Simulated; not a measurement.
# H-terminated Si(111) with 2 oxygen atoms in back bonds of a 2×2 cell: bands and core levels, part 3 of 3

What would XPS and angle-resolved spectra of H-terminated Si(111) with 2 oxygen atoms in back bonds of a 2×2 cell look like?

DFT, PBE, plane-wave PAW, scalar-relativistic; PAW set soft_1.

So far, gap on the k-mesh (eV): step 2 (relaxing the atoms) 1.10.

## Step 5: Z+1 stand-in on atom 8

System of this step: Si23PH8O2. The cell holds 34 atoms: 8 H, 23 Si, 1 P and 2 O. Cell: a = 7.679 Å, b = 7.679 Å, c = 24.484 Å, α = 90.0°, β = 90.0°, γ = 60.0°. It derives from Si. Regions: ad, 6 atoms (4 H and 2 O); L1, 4 atoms (3 Si and 1 P); L2, 4 atoms (4 Si); L3, 4 atoms (4 Si); mid, 4 atoms (4 Si); rest, 12 atoms (8 Si and 4 H). Vacuum lies along c.

The same swap on atom 8.

input.yaml

```yaml
crystal:
  lattice:
    - [7.6791796437, 0.0, 0.0]
    - [3.8395898218, 6.6503646517, 0.0]
    - [0.0, 0.0, 24.4837769138]
  atoms:
    - { symbol: H, position: [0.1756984466, -0.0878492233, 0.7206610724] }
    - { symbol: H, position: [0.4789146164, 0.0064209958, 0.6943592672] }
    - { symbol: H, position: [0.0022786516, 0.4988606742, 0.6912152865] }
    - { symbol: H, position: [0.4789146164, 0.5146643879, 0.6943592672] }
    - { symbol: Si, position: [0.0796196049, -0.0398098024, 0.6657403399] }
    - { symbol: Si, position: [0.4869137987, 0.004404908, 0.6330353837] }
    - { symbol: Si, position: [0.0006670968, 0.4996664516, 0.6299806186] }
    - { symbol: P, position: [0.4869137987, 0.5086812933, 0.6330353837] }
[... 22 atom lines left out ...]
    - { symbol: H, position: [0.0, 0.0, 0.285903602] }
    - { symbol: H, position: [0.5, 0.0, 0.285903602] }
    - { symbol: H, position: [0.0, 0.5, 0.285903602] }
    - { symbol: H, position: [0.5, 0.5, 0.285903602] }
kpoints:
  mp_grid: { grid: [3, 3, 1] }
scf:
  occupations: { method: fermi_dirac, width: 0.02 }
  n_extra_bands: 26
hamiltonian:
  xc: pbe
  pseudopotentials: { kind: paw, paw: { folder: soft_1 } }
output:
  forces: true
  write_potential: true
  volumetric_format: []
efield:
  axis: 3
  dipole_correction: true
```

Launch:

```console
$ dft run input.yaml --threads 4 --pin off --max-ram 11264MiB --backend cpu --events-out ev --progress --plain --runs-dir out
```

The job ended after 33 s (4 threads of Arm Neoverse V1, shared host; peak memory 2.4 GiB; 2.2 min of CPU time).

This step gave:

```yaml
free_energy: -16640.2251 eV
energy_at_zero_smearing: -16640.2217 eV
smearing_term_ts: 0.006759 eV
fermi_energy: 0.8319 eV
symmetry_operations: 1
```

## Step 6: Z+1 stand-in on atom 11

System of this step: Si23PH8O2. The cell holds 34 atoms: 8 H, 23 Si, 2 O and 1 P. Its edges and angles: a = 7.679 Å, b = 7.679 Å, c = 24.484 Å, α = 90.0°, β = 90.0°, γ = 60.0°. It derives from Si. Regions: ad, 6 atoms (4 H and 2 O); L1, 4 atoms (4 Si); L2, 4 atoms (1 P and 3 Si); L3, 4 atoms (4 Si); mid, 4 atoms (4 Si); rest, 12 atoms (8 Si and 4 H). Vacuum lies along c.

The same swap on atom 11.

Changes to input.yaml since step 5:

```diff
@@ -13,6 +13,6 @@
     - { symbol: Si, position: [0.0006670968, 0.4996664516, 0.6299806186] }
-    - { symbol: P, position: [0.4869137987, 0.5086812933, 0.6330353837] }
+    - { symbol: Si, position: [0.4869137987, 0.5086812933, 0.6330353837] }
     - { symbol: O, position: [0.9263136387, 0.2000643054, 0.659919218] }
     - { symbol: O, position: [0.9263136387, 0.8736220559, 0.659919218] }
-    - { symbol: Si, position: [0.8193264846, 0.3540436491, 0.6065095014] }
+    - { symbol: P, position: [0.8193264846, 0.3540436491, 0.6065095014] }
     - { symbol: Si, position: [0.33112274, 0.33443863, 0.599928688] }
```

Elapsed: 35 s, on 4 threads; peak memory 2.4 GiB.

This step gave:

| Quantity | Value |
| --- | --- |
| free energy | -16639.6367 eV |
| energy at zero smearing | -16639.6320 eV |
| smearing term TS | 0.009457 eV |
| Fermi energy | 0.8119 eV |

## Step 7: Z+1 stand-in on atom 19

System of this step: Si23PH8O2. The cell holds 34 atoms: 8 H, 23 Si, 2 O and 1 P. Its edges and angles: a = 7.679 Å, b = 7.679 Å, c = 24.484 Å, α = 90.0°, β = 90.0°, γ = 60.0°. It derives from Si. Regions: ad, 6 atoms (4 H and 2 O); L1, 4 atoms (4 Si); L2, 4 atoms (4 Si); L3, 4 atoms (4 Si); mid, 4 atoms (1 P and 3 Si); rest, 12 atoms (8 Si and 4 H). Vacuum lies along c.

The same swap on atom 19.

Changes to input.yaml since step 6:

```diff
@@ -16,3 +16,3 @@
     - { symbol: O, position: [0.9263136387, 0.8736220559, 0.659919218] }
-    - { symbol: P, position: [0.8193264846, 0.3540436491, 0.6065095014] }
+    - { symbol: Si, position: [0.8193264846, 0.3540436491, 0.6065095014] }
     - { symbol: Si, position: [0.33112274, 0.33443863, 0.599928688] }
@@ -24,3 +24,3 @@
     - { symbol: Si, position: [0.3313900006, 0.8343049997, 0.5044295824] }
-    - { symbol: Si, position: [0.1639242222, 0.1678059992, 0.4734818078] }
+    - { symbol: P, position: [0.1639242222, 0.1678059992, 0.4734818078] }
     - { symbol: Si, position: [0.6646677002, 0.1676661499, 0.4729633176] }
```

Run time: 35 s. Hardware: 4 threads; peak memory 2.4 GiB; 2.3 min of CPU time.

Numbers from this step:

```
free energy             : -16640.2251 eV
energy at zero smearing : -16640.2156 eV
smearing term TS        : 0.01907 eV
Fermi energy            : 0.6724 eV
```

## Step 8: Shifts from the Z+1 runs

An atom with a screened core hole acts like the next element, so the difference of two such total energies is the shift between the two sites; positive is more bound. Shifts count from the last listed atom of each element.

```
atom   region  replaced by  shell meant  free energy (eV)  shift (eV)
 Si5  layer 1            P           2p        -16638.405       +1.82
 Si8  layer 1            P           2p        -16640.225       +0.00
Si11  layer 2            P           2p        -16639.637       +0.59
Si19   middle            P           2p        -16640.225       +0.00
```

The stand-in's nearest image is 7.7 Å away. The method gives no absolute levels and the same shift for every shell of an atom. Sites with equal energies can be equivalent by symmetry.

## Step 9: Outcome

```yaml
ionisation_potential: 5.09 eV (upper face; lower face 4.68 eV)
electron_affinity_kohn_sham: 3.98 eV (slab's lowest empty level against the upper vacuum)
si_core_shifts_among_the_listed_atoms_from_the_last_listed_one: +0.00 to +1.82 eV
```

In words: The valence top of H-terminated Si(111) with 2 oxygen atoms in back bonds of a 2×2 cell lies 5.09 eV (upper face; lower face 4.68 eV) below the vacuum and the lowest empty level 3.98 eV below the vacuum of the upper face. Only the strongest levels a point were stored, too few to count surface states. The upper face's value lies 0.40 eV above that of the hydrogen-covered lower face; the difference is the dipole step of the groups. Core shifts by the Z+1 route: Si +0.00 to +1.82 eV. Among the sites run, the most bound Si 2p level is that of Si5 (layer 1), bonded to 2 O, 1 Si and 1 H; the least bound, 1.82 eV shallower, that of Si19 (middle), tied with Si8, bonded to 4 Si. That is the order that electronegative neighbours give as a rule, though screening of the hole enters too. With the next element in place the extra electron enters the lowest empty band of the cell, and its attraction to the stand-in enters the order. At 21.2 eV the valence spectrum has its highest listed peaks within 10.8 eV at 4.1 eV (O 2p) and 9.2 eV (O 2p). At 1486.7 eV the valence spectrum has its highest listed peaks within 13 eV at 2.4 eV (Si 3p), 3.5 eV (mixed, Si 3p leading), 6.5 eV (Si 3s) and 9.3 eV (Si 3s). The shell named is the one with most of the intensity, cross sections included, not always the one with most states there. In the main run, from 1486.7 eV towards hard X-rays the Si 3s share grows by 22 points, as its cross section falls more slowly with photon energy than those of the shells it gains on. The spectra rest on a 3×3×1 mesh, so closely spaced maxima can be ripples of the mesh. The slab's own atoms span 7.8 Å, so bulk bands appear as a few quantum-well levels, and states of the two faces can mix. The affinity uses the Kohn–Sham gap, which is too small, so the true affinity is lower and the true ionisation potential usually higher.

[Logs are printed without paths, hosts, clocks, repeated set-up lines and the standing remarks that a program may print on its own settings, such as how far it seeks lower states.]

[Hosts, paths, dates, database ids (printed as entryN), source tags and the programs' standing remarks are cut or masked in the printed files.]

[Maps of the electrostatic potential energy from the program leave out the sawtooth potential of an applied field or a dipole correction, so their vacuum need not be flat; work functions include it.]
